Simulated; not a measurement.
Entries from a set of simulations; values are calculated unless marked as measured.

```
! title: Surface bands of Fe(100), 13 layers
! method: plane-wave DFT, PBEsol, built-in PAW
! program: unnamed code
! settings of one run: cutoff 420 eV, 14×14×1 k-mesh, Fermi-Dirac occupations, smearing width 0.05 eV, collinear spin, surface Fe(100), 13 layers, PAW set soft 2, starting moments on Fe, summing to 32.5 μB
! cost: 3 runs, 34 min in all on 4 threads of Arm Neoverse V1, shared host (the runs of this entry)
! notes: The run is spin-polarised, with a total moment of 30.78 μB a cell (absolute 32.01). The program’s warnings: xc potential rough in thin density. The in-plane lattice is held at a typed value, so part of the relaxation answers the strain against the functional’s own lattice constant. Image-potential states are missing at this level, since the potential falls off too fast in the vacuum.
! work function: 3.99 eV
! surface-weighted level nearest the Fermi level at the zone centre: 0.336 eV
! surface-weighted level nearest the Fermi level at M: 0.614 eV
! surface-weighted level nearest the Fermi level at X: -1.13 eV
CELL_PARAMETERS angstrom
2.87000 0.00000 0.00000
0.00000 2.87000 0.00000
0.00000 0.00000 35.22000
ATOMIC_POSITIONS crystal
Fe 0.00000 0.00000 0.26379
Fe 0.50000 0.50000 0.30044
Fe 0.00000 0.00000 0.34007
Fe 0.50000 0.50000 0.37777
Fe 0.00000 0.00000 0.41851
Fe 0.50000 0.50000 0.45926
Fe 0.00000 0.00000 0.50000
Fe 0.50000 0.50000 0.54074
Fe 0.00000 0.00000 0.58149
Fe 0.50000 0.50000 0.62223
Fe 0.00000 0.00000 0.65993
Fe 0.50000 0.50000 0.69956
Fe 0.00000 0.00000 0.73621
```

[Logs are printed without paths, hosts, clocks, repeated set-up lines and the standing remarks that a program may print on its own settings, such as how far it seeks lower states.]

[Hosts, paths, dates, database ids (printed as entryN), source tags and the programs' standing remarks are cut or masked in the printed files.]

[Maps of the electrostatic potential energy from the program leave out the sawtooth potential of an applied field or a dipole correction, so their vacuum need not be flat; planar profiles and work functions include it.]
